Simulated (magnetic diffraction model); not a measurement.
# Which magnetic order? CeAlPb

Space group P4/nmm (no. 129, origin choice 1), a = 4.5500 Å, c = 7.5730 Å.

```csv
site,atom,x,y,z
2c,Pb,1/2,0,0.1658
2c,Ce,1/2,0,0.6883
2a,Al,1/2,1/2,0
```

The compound is invented for this exercise: a known structure type with other elements, its cell scaled to their sizes and not relaxed.

Only Ce is taken to order (form factors of Ce3+); orders and moment sizes are assumed, and not adapted to the symmetry. Radiation: neutrons of λ = 4.2 Å, 8° to 100°; isotropic B of 0.33 Å² (Pb), 0.26 Å² (Ce) and 0.57 Å² (Al). Simulated constant-wavelength pattern: nuclear and magnetic terms add, the magnetic one as |2.695 fm × Σ f S⊥ exp(2πi Q·r) exp(−B s²)|², summed over all Q at one angle with the factor 1/(sin²θ cos θ). For collinear order S is the moment m, which repeats by lattice and centring translations R with the sign exp(−2πi k·R). Free-ion form factors, Sears's scattering lengths of 1992, no absorption; a label names one of the reflections at its angle. The strongest nuclear line in the range is 100, and lines under 0.2 are left out.

Above the ordering temperature:

```tsv
2θ (°)	index	I
32.20	(0 0 1)	37.4
65.15	(1 0 1)	14.6
67.37	(0 0 2)	5.7
81.49	(1 1 0)	48.9
92.36	(1 0 2)	100.0
```

Below it (cell unchanged):

| 2θ (°) | I |
| --- | --- |
| 32.20 | 41.1 |
| 65.15 | 29.9 |
| 67.37 | 9.1 |
| 81.49 | 53.9 |
| 90.34 | 1.6 |
| 92.36 | 106.7 |

**Question.** Find the propagation vector, then choose among these models:
A. collinear moments along [100], 2 μB on Ce; signs + at (1/2, 0, 0.6883), − at (0, 1/2, 0.3117)
B. collinear moments along [110], 2 μB on Ce; signs + at (1/2, 0, 0.6883), − at (0, 1/2, 0.3117)
C. collinear moments along [110], 2 μB on Ce; signs + at (1/2, 0, 0.6883), + at (0, 1/2, 0.3117)
D. collinear moments along [100], 2 μB on Ce; signs + at (1/2, 0, 0.6883), + at (0, 1/2, 0.3117)

No line moves, and magnetic intensity falls on nuclear lines such as the one at 65.15°, so the magnetic cell equals the chemical primitive cell: k = 0.

Magnetic intensity, observed (below minus above) and for each model:

| 2θ (°) | index | observed | A | B | C | D |
| --- | --- | --- | --- | --- | --- | --- |
| 32.20 | (0 0 1) | 3.7 | 22.2 | 22.2 | 3.7 | 3.7 |
| 54.97 | (1 0 0) | <0.2 | 9.5 | 9.5 | <0.2 | <0.2 |
| 65.15 | (1 0 1) | 15.3 | 2.6 | 2.6 | 15.3 | 15.3 |
| 67.37 | (0 0 2) | 3.4 | 3.3 | 3.3 | 3.4 | 3.4 |
| 81.49 | (1 1 0) | 5.0 | <0.2 | <0.2 | 5.0 | 5.0 |
| 90.34 | (1 1 1) | 1.4 | 8.7 | 8.7 | 1.4 | 1.4 |
| 92.36 | (1 0 2) | 6.7 | 7.0 | 7.0 | 6.7 | 6.7 |

Models C and D match alike on every line, so these data can't choose among them (such ties are often domains of one structure).

The structure used: k = (0 0 0), collinear moments along [100], 2 μB on Ce; signs + at (1/2, 0, 0.6883), + at (0, 1/2, 0.3117).

[Logs are printed without paths, hosts, clocks, repeated set-up lines and the standing remarks that a program may print on its own settings, such as how far it seeks lower states.]
